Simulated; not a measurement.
## Minibands of GaAs/InP superlattices

How do the layer thicknesses change the gap of GaAs/InP? The crystals are GaAs zinc blende(001) and InP zinc blende(001), on a common net of side 4.066 Å (+0.0 % and -3.5 % against typed lattice constants near PBE's). Layer spacings come from each crystal relaxed along the normal on that net, and the joins take bond lengths estimated from both crystals. The stacks are then relaxed. The first steps treat the bulk crystals alone. r2SCAN has lattice constants of its own, so the true strain differs.

Main program and level: unnamed code; r2SCAN DFT, plane waves, PAW files, in the first sound run; inputs show where later runs differ.

This is a report of a sequence of runs, with most program output left out.

### Step 1. Starting point

Symmetry: F-43m, No. 216, cubic system. The conventional cell has a = 5.750 Å, b = 5.750 Å, c = 5.750 Å, α = 90.00°, β = 90.00°, γ = 90.00°. Ga has 4 As at 2.49 Å nearest. Nearest to As lie 4 Ga at 2.49 Å. Farther neighbours are not listed.

### Step 2. Relaxing along the normal, strain 0, crystal GaAs zinc blende(001)

The crystal is held to the common net and relaxed along the normal.

Contents of input.yaml:

```yaml
crystal:
  lattice:
    - [4.066, 0.0, 0.0]
    - [0.0, 4.066, 0.0]
    - [0.0, 0.0, 5.7498653588]
  atoms:
    - { symbol: Ga, position: [0.0, 0.0, 0.0] }
    - { symbol: As, position: [0.5, 0.0, 0.25] }
    - { symbol: Ga, position: [0.5, 0.5, 0.5] }
    - { symbol: As, position: [0.0, 0.5, 0.75] }
kpoints:
  mp_grid: { grid: [6, 6, 4] }
scf:
  occupations: { method: fixed }
  max_iter: 120
hamiltonian:
  xc: r2scan
output: {}
relax:
  f_tol: 0.01
  max_steps: 40
  cell: { fix: [a, b, angles] }
```

Command:

```
$ dft run input.yaml --threads 4 --pin off --max-ram 10240MiB --backend cpu --events-out ev --progress --plain --runs-dir out
```

The job ended after 16 s (4 threads of Arm Neoverse V2, shared host; peak memory 0.53 GiB).

Relaxation path:

```
step  energy less that of the first step (eV)  largest force component (eV/Å)  pressure (GPa)  volume (Å³)
   1                                   0.0000                          0.0000           -2.89        95.06
   2                                  -0.0257                          0.0000           -1.03        92.31
   3                                  -0.0257                          0.0000           -1.10        92.40
  4*                                  -0.0252                          0.0000           -1.11        92.40
```

Relaxation steps marked * repeat the geometry before them on a plane-wave basis chosen anew for their cell, so energy and pressure can jump there.

Forces are held to the 16 operations that the run works with; a distortion that breaks them can't arise in this run.

```
     cell as run  before  after  change
           a (Å)   4.066  4.066  +0.0 %
           b (Å)   4.066  4.066  +0.0 %
           c (Å)   5.750  5.589  -2.8 %
volume (Å³/atom)   23.76  23.10  -2.8 %
```

The relaxed structure:

```cif
data_structure
_symmetry_space_group_name_H-M 'P 1'
_symmetry_Int_Tables_number 1
_cell_length_a 4.0660
_cell_length_b 4.0660
_cell_length_c 5.5893
_cell_angle_alpha 90.000
_cell_angle_beta 90.000
_cell_angle_gamma 90.000
_cell_volume 92.40
loop_
_atom_site_label
_atom_site_type_symbol
_atom_site_fract_x
_atom_site_fract_y
_atom_site_fract_z
_atom_site_occupancy
Ga1 Ga 0.00000 0.00000 0.00000 1
As2 As 0.50000 0.00000 0.25000 1
Ga3 Ga 0.50000 0.50000 0.50000 1
As4 As 0.00000 0.50000 0.75000 1
```

Numbers from this step:

* free energy: -17311.4880 eV
* Fermi energy: 7.743 eV
* pressure: -1.107 GPa

### Step 3. The bulk crystal and its band edges, strain 0, crystal GaAs zinc blende(001)

The band edges of this cell are searched, off the mesh as well.

input.yaml, as its differences from that of step 2:

```diff
@@ -4,3 +4,3 @@
     - [0.0, 4.066, 0.0]
-    - [0.0, 0.0, 5.7498653588]
+    - [0.0, 0.0, 5.5893246219]
   atoms:
@@ -12,2 +12,3 @@
   mp_grid: { grid: [6, 6, 4] }
+  band_path: { path: [VBM, CBM], npoints: 24 }
 scf:
@@ -17,6 +18,7 @@
   xc: r2scan
-output: {}
-relax:
-  f_tol: 0.01
-  max_steps: 40
-  cell: { fix: [a, b, angles] }
+output:
+  eigenvalues: true
+checkpoint:
+  write: GaAs.run
+  compress: false
+  write_wavefunctions: false
```

Wall time 16 s (4 threads); peak memory 0.52 GiB; 59 s of CPU time.

Numbers from this step:

* gap on the k-mesh: 0.7238 eV
* gap on path: 0.7238 eV, by band count; negative where bands overlap
* edge places on path: 0, 0 1/A along the path

Levels at VBM (eV): -6.87, -2.93, -2.93, -0.16, -0.16, 0.00, 0.72, 1.58, 1.67, 3.89, 3.97, 3.97.

The searched edges give 0.724 eV, as on the mesh.

### Step 4. Relaxing along the normal, strain -0.0352, crystal InP zinc blende(001)

System of this step: InP. It takes space group I-4m2 (No. 119, tetragonal). Conventional cell: a = 4.066 Å, b = 4.066 Å, c = 6.107 Å, α = 90.00°, β = 90.00°, γ = 90.00°. Nearest to In lie 4 P at 2.54 Å. P has 4 In at 2.54 Å nearest. Farther neighbours are not listed.

Contents of input.yaml:

```yaml
crystal:
  lattice:
    - [4.066, 0.0, 0.0]
    - [0.0, 4.066, 0.0]
    - [0.0, 0.0, 6.1068653588]
  atoms:
    - { symbol: In, position: [0.0, 0.0, 0.0] }
    - { symbol: P, position: [0.5, 0.0, 0.25] }
    - { symbol: In, position: [0.5, 0.5, 0.5] }
    - { symbol: P, position: [0.0, 0.5, 0.75] }
kpoints:
  mp_grid: { grid: [6, 6, 4] }
scf:
  occupations: { method: fixed }
  max_iter: 120
hamiltonian:
  xc: r2scan
output: {}
relax:
  f_tol: 0.01
  max_steps: 40
  cell: { fix: [a, b, angles] }
```

The job ended after 11 s (4 threads; peak memory 0.5 GiB).

Step by step:

```
step  energy less that of the first step (eV)  largest force component (eV/Å)  pressure (GPa)  volume (Å³)
   1                                   0.0000                          0.0000            1.37       100.96
   2                                  -0.0013                          0.0000            1.94       100.24
   3                                  -0.0013                          0.0000            1.83       100.37
  4*                                  -0.0012                          0.0000            1.83       100.37
```

Relaxation steps marked * repeat the geometry before them on a plane-wave basis chosen anew for their cell, so energy and pressure can jump there.

The run keeps the 16 symmetry operations that it works with, so distortions that break them were not tested.

```
conventional cell, symmetrised  before  after  change
                         a (Å)   4.066  4.066  +0.0 %
                         b (Å)   4.066  4.066  +0.0 %
                         c (Å)   6.107  6.071  -0.6 %
              volume (Å³/atom)   25.24  25.09  -0.6 %
```

Final coordinates:

```xyz
4
Lattice="4.0660 0.0000 0.0000 0.0000 4.0660 0.0000 0.0000 0.0000 6.0714" Properties=species:S:1:pos:R:3 pbc="T T T"
In    0.0000    0.0000    0.0000
P     2.0330    0.0000    1.5179
In    2.0330    2.0330    3.0357
P     0.0000    2.0330    4.5536
```

This step gave:

| Quantity | Value |
| --- | --- |
| free energy | -12743.4251 eV |
| Fermi energy | 6.953 eV |
| pressure | 1.827 GPa |

The cell shrank by 0.6 % in volume.

### Step 5. Band edges, strain -0.0352, crystal InP zinc blende(001)

The band edges of the next crystal.

input.yaml, as its differences from that of step 4:

```diff
@@ -4,3 +4,3 @@
     - [0.0, 4.066, 0.0]
-    - [0.0, 0.0, 6.1068653588]
+    - [0.0, 0.0, 6.0714138115]
   atoms:
@@ -12,2 +12,3 @@
   mp_grid: { grid: [6, 6, 4] }
+  band_path: { path: [VBM, CBM], npoints: 24 }
 scf:
@@ -17,6 +18,7 @@
   xc: r2scan
-output: {}
-relax:
-  f_tol: 0.01
-  max_steps: 40
-  cell: { fix: [a, b, angles] }
+output:
+  eigenvalues: true
+checkpoint:
+  write: InP.run
+  compress: false
+  write_wavefunctions: false
```

Elapsed: 10 s, on 4 threads; peak memory 0.49 GiB; 40 s of CPU time.

This step gave:

```
gap on the k-mesh : 1.068 eV
gap on path       : 1.068 eV, by band count; negative where bands overlap
```

Levels at VBM (eV): -6.22, -2.29, -2.29, -0.29, 0.00, 0.00, 1.07, 2.13, 2.79, 4.32.

The searched edges give 1.07 eV, as on the mesh.

### Step 6. Relaxation, stack GaAs 4 / InP 8, atomic layers of each crystal 4×8

System of this step: GaAs (4) / InP (8). The cell holds 12 atoms: 2 As, 2 Ga, 4 P and 4 In. Cell: a = 4.066 Å, b = 4.066 Å, c = 17.698 Å, α = 90.0°, β = 90.0°, γ = 90.0°. Regions: 0: GaAs, 4 atoms (2 As and 2 Ga); 1: InP, 8 atoms (4 P and 4 In). The structure's axis is c.

The stack is relaxed at a fixed cell, since the spacings at the joins were only estimated. The total length stays as laid.

Contents of input.yaml:

```yaml
crystal:
  lattice:
    - [4.066, 0.0, 0.0]
    - [0.0, 4.066, 0.0]
    - [0.0, 0.0, 17.698186062]
  atoms:
    - { symbol: As, position: [0.5, 0.0, 0.0] }
    - { symbol: Ga, position: [0.5, 0.5, 0.0789533543] }
    - { symbol: As, position: [0.0, 0.5, 0.1579067087] }
    - { symbol: Ga, position: [0.0, 0.0, 0.236860063] }
    - { symbol: P, position: [0.5, 0.0, 0.3025574998] }
    - { symbol: In, position: [0.5, 0.5, 0.3883207214] }
    - { symbol: P, position: [0.0, 0.5, 0.4740839429] }
    - { symbol: In, position: [0.0, 0.0, 0.5598471645] }
    - { symbol: P, position: [0.5, 0.0, 0.6456103861] }
    - { symbol: In, position: [0.5, 0.5, 0.7313736077] }
    - { symbol: P, position: [0.0, 0.5, 0.8171368293] }
    - { symbol: In, position: [0.0, 0.0, 0.9029000509] }
kpoints:
  mp_grid: { grid: [6, 6, 2] }
scf:
  occupations: { method: fixed }
  max_iter: 120
hamiltonian:
  xc: r2scan
output:
  eigenvalues: false
  forces: true
relax:
  f_tol: 0.02
  max_steps: 40
```

Wall time 1.9 min (4 threads); peak memory 1.5 GiB; 7.3 min of CPU time.

Relaxation path:

```
step  energy less that of the first step (eV)  largest force component (eV/Å)
   1                                   0.0000                          0.7778
   2                                  -0.0274                          0.8230
   3                                  -0.0799                          0.1346
   4                                  -0.0814                          0.0375
   5                                  -0.0815                          0.0032
```

Forces are held to the 4 operations that the run works with; a distortion that breaks them can't arise in this run.

The atoms that moved most (Å):

```
atom     dx     dy      dz  length
 Ga4  0.000  0.000  -0.084   0.084
 As3  0.000  0.000  -0.081   0.081
 Ga2  0.000  0.000  -0.078   0.078
 As1  0.000  0.000  -0.062   0.062
 In6  0.000  0.000   0.048   0.048
  P7  0.000  0.000   0.044   0.044
 In8  0.000  0.000   0.040   0.040
  P5  0.000  0.000   0.038   0.038
```

This step gave:

```
free energy  : -42798.3211 eV
Fermi energy : 7.279 eV
```

The largest force component on a free atom ends at 0.0032 eV/Å.

### Step 7. Band edges of the superlattice, atomic layers of each crystal 4×8, k-mesh 6×6×2

The band edges of this cell are searched, off the mesh as well. The next step's energy window follows from its gap.

Contents of input.yaml:

```yaml
crystal:
  lattice:
    - [4.066, 0.0, 0.0]
    - [0.0, 4.066, 0.0]
    - [0.0, 0.0, 17.698186062]
  atoms:
    - { symbol: As, position: [0.5, 0.0, -0.0034921507] }
    - { symbol: Ga, position: [0.5, 0.5, 0.0745352445] }
    - { symbol: As, position: [0.0, 0.5, 0.1533150204] }
    - { symbol: Ga, position: [0.0, 0.0, 0.2321001838] }
    - { symbol: P, position: [0.5, 0.0, 0.3047242559] }
    - { symbol: In, position: [0.5, 0.5, 0.3910095778] }
    - { symbol: P, position: [0.0, 0.5, 0.4765495669] }
    - { symbol: In, position: [0.0, 0.0, 0.5621159562] }
    - { symbol: P, position: [0.5, 0.0, 0.6477459362] }
    - { symbol: In, position: [0.5, 0.5, 0.7333195234] }
    - { symbol: P, position: [0.0, 0.5, 0.8190379181] }
    - { symbol: In, position: [0.0, 0.0, 0.9045892961] }
kpoints:
  mp_grid: { grid: [6, 6, 2] }
  band_path: { path: [VBM, CBM], npoints: 24 }
scf:
  occupations: { method: fixed }
  max_iter: 120
hamiltonian:
  xc: r2scan
output:
  eigenvalues: true
  write_potential: true
  write_density: true
  volumetric_format: npy
  elf: true
```

The job ended after 2.9 min (4 threads; peak memory 2.1 GiB; 11 min of CPU time).

This step gave:

| Property | Result |
| --- | --- |
| gap on the k-mesh | 0.8832 eV |
| gap on path | 0.8832 eV, by band count; negative where bands overlap |

Levels at VBM (eV): -6.48, -5.08, -5.05, -2.77, -2.65, -2.57, -2.49, -2.17, -2.15, -2.06, -2.01, -1.16, -1.06, -0.90, -0.82, -0.26, -0.09, 0.00, 0.88, 1.69, 1.89, 2.19, 2.43, 2.83, 2.94, 3.10, 3.14, 3.26, 3.40, 4.14, 4.17.

Electrostatic potential energy in the ca plane at fractional y = 0.000, with atoms of As and Ga and P and In within 0.2 Å of it. With pseudopotentials it is smooth inside the atoms' cores, unlike the true potential.

Ten even steps from '0' (-38 eV) to '9' (11 eV), each cell a mean:
```
99999998644468999999996200279999999997200269
99999999755679999999998533589999999998533589
68999999988876789999999877876789999999877876
76899999999730169999999999730169999999999867
97799999999600048999999999600038999999999769
96799999999610058999999999710048999999999869
66899999999853479999999988863479999999988866
88999999876788899999998755788899999999755788
99999999744579999999997311379999999997311379
99999998544468999999996100169999999996100169
```
Columns run along c (17.7 Å; values clipped at the 3rd and 97th percentile), rows up along a (4.1 Å). Atoms in or near the plane, at fractional coordinates: As at (0.00, 0.50), Ga at (0.23, 0.00), P at (0.30, 0.50), In at (0.56, 0.00), P at (0.65, 0.50), In at (0.90, 0.00).

Valence density in the ca plane at fractional y = 0.000, with atoms of As and Ga and P and In within 0.2 Å of it. It is the smooth field of the valence electrons, not physical close to the nuclei.

Ten steps, logarithmic in the rise over the least value, from '0' (0 e/Å³) to '9' (35 e/Å³), each cell a mean:
```
00000000268620000000001466410000000001466410
00000000123211000000000233211000000000234211
21000000001122110000000011122110000000011112
63100000001122111000000001122211000000000135
85100000001110121000000001110121000000000148
84100000001121121000000001121121000000000147
42100000001122110000000001122210000000001123
10000000011111100000000122111100000000122111
00000000145311000000001355310000000001355310
00000000279720000000002577510000000001477520
```
Columns run along c (17.7 Å), rows up along a (4.1 Å). Atoms in or near the plane, at fractional coordinates: As at (0.00, 0.50), Ga at (0.23, 0.00), P at (0.30, 0.50), In at (0.56, 0.00), P at (0.65, 0.50), In at (0.90, 0.00).

ELF in the ca plane at fractional y = 0.000, with atoms of As and Ga and P and In within 0.2 Å of it. It is the smooth field of the valence electrons, not physical close to the nuclei.

Values, 6 rows by 16 columns, each cell a mean:
```
0.25 0.03 0.16 0.15 0.30 0.23 0.02 0.10 0.18 0.15 0.34 0.08 0.03 0.19 0.11 0.30
0.58 0.15 0.07 0.30 0.76 0.61 0.14 0.05 0.19 0.46 0.76 0.40 0.03 0.13 0.26 0.64
0.44 0.31 0.02 0.36 0.52 0.49 0.33 0.02 0.11 0.69 0.25 0.62 0.07 0.03 0.36 0.49
0.50 0.28 0.02 0.36 0.65 0.56 0.29 0.02 0.13 0.69 0.44 0.59 0.06 0.05 0.35 0.57
0.54 0.10 0.10 0.25 0.64 0.53 0.09 0.07 0.21 0.34 0.70 0.29 0.03 0.15 0.23 0.56
0.15 0.02 0.18 0.14 0.22 0.15 0.02 0.10 0.15 0.12 0.22 0.04 0.04 0.19 0.06 0.24
```
Columns run along c (17.7 Å), rows up along a (4.1 Å). Atoms in or near the plane, at fractional coordinates: As at (0.00, 0.50), Ga at (0.23, 0.00), P at (0.30, 0.50), In at (0.56, 0.00), P at (0.65, 0.50), In at (0.90, 0.00).

The searched edges give 0.883 eV, as on the mesh.

(Continued in part 2 of 3.)

[Logs are printed without paths, hosts, clocks, repeated set-up lines and the standing remarks that a program may print on its own settings, such as how far it seeks lower states.]

[Hosts, paths, dates, database ids (printed as entryN), source tags and the programs' standing remarks are cut or masked in the printed files.]
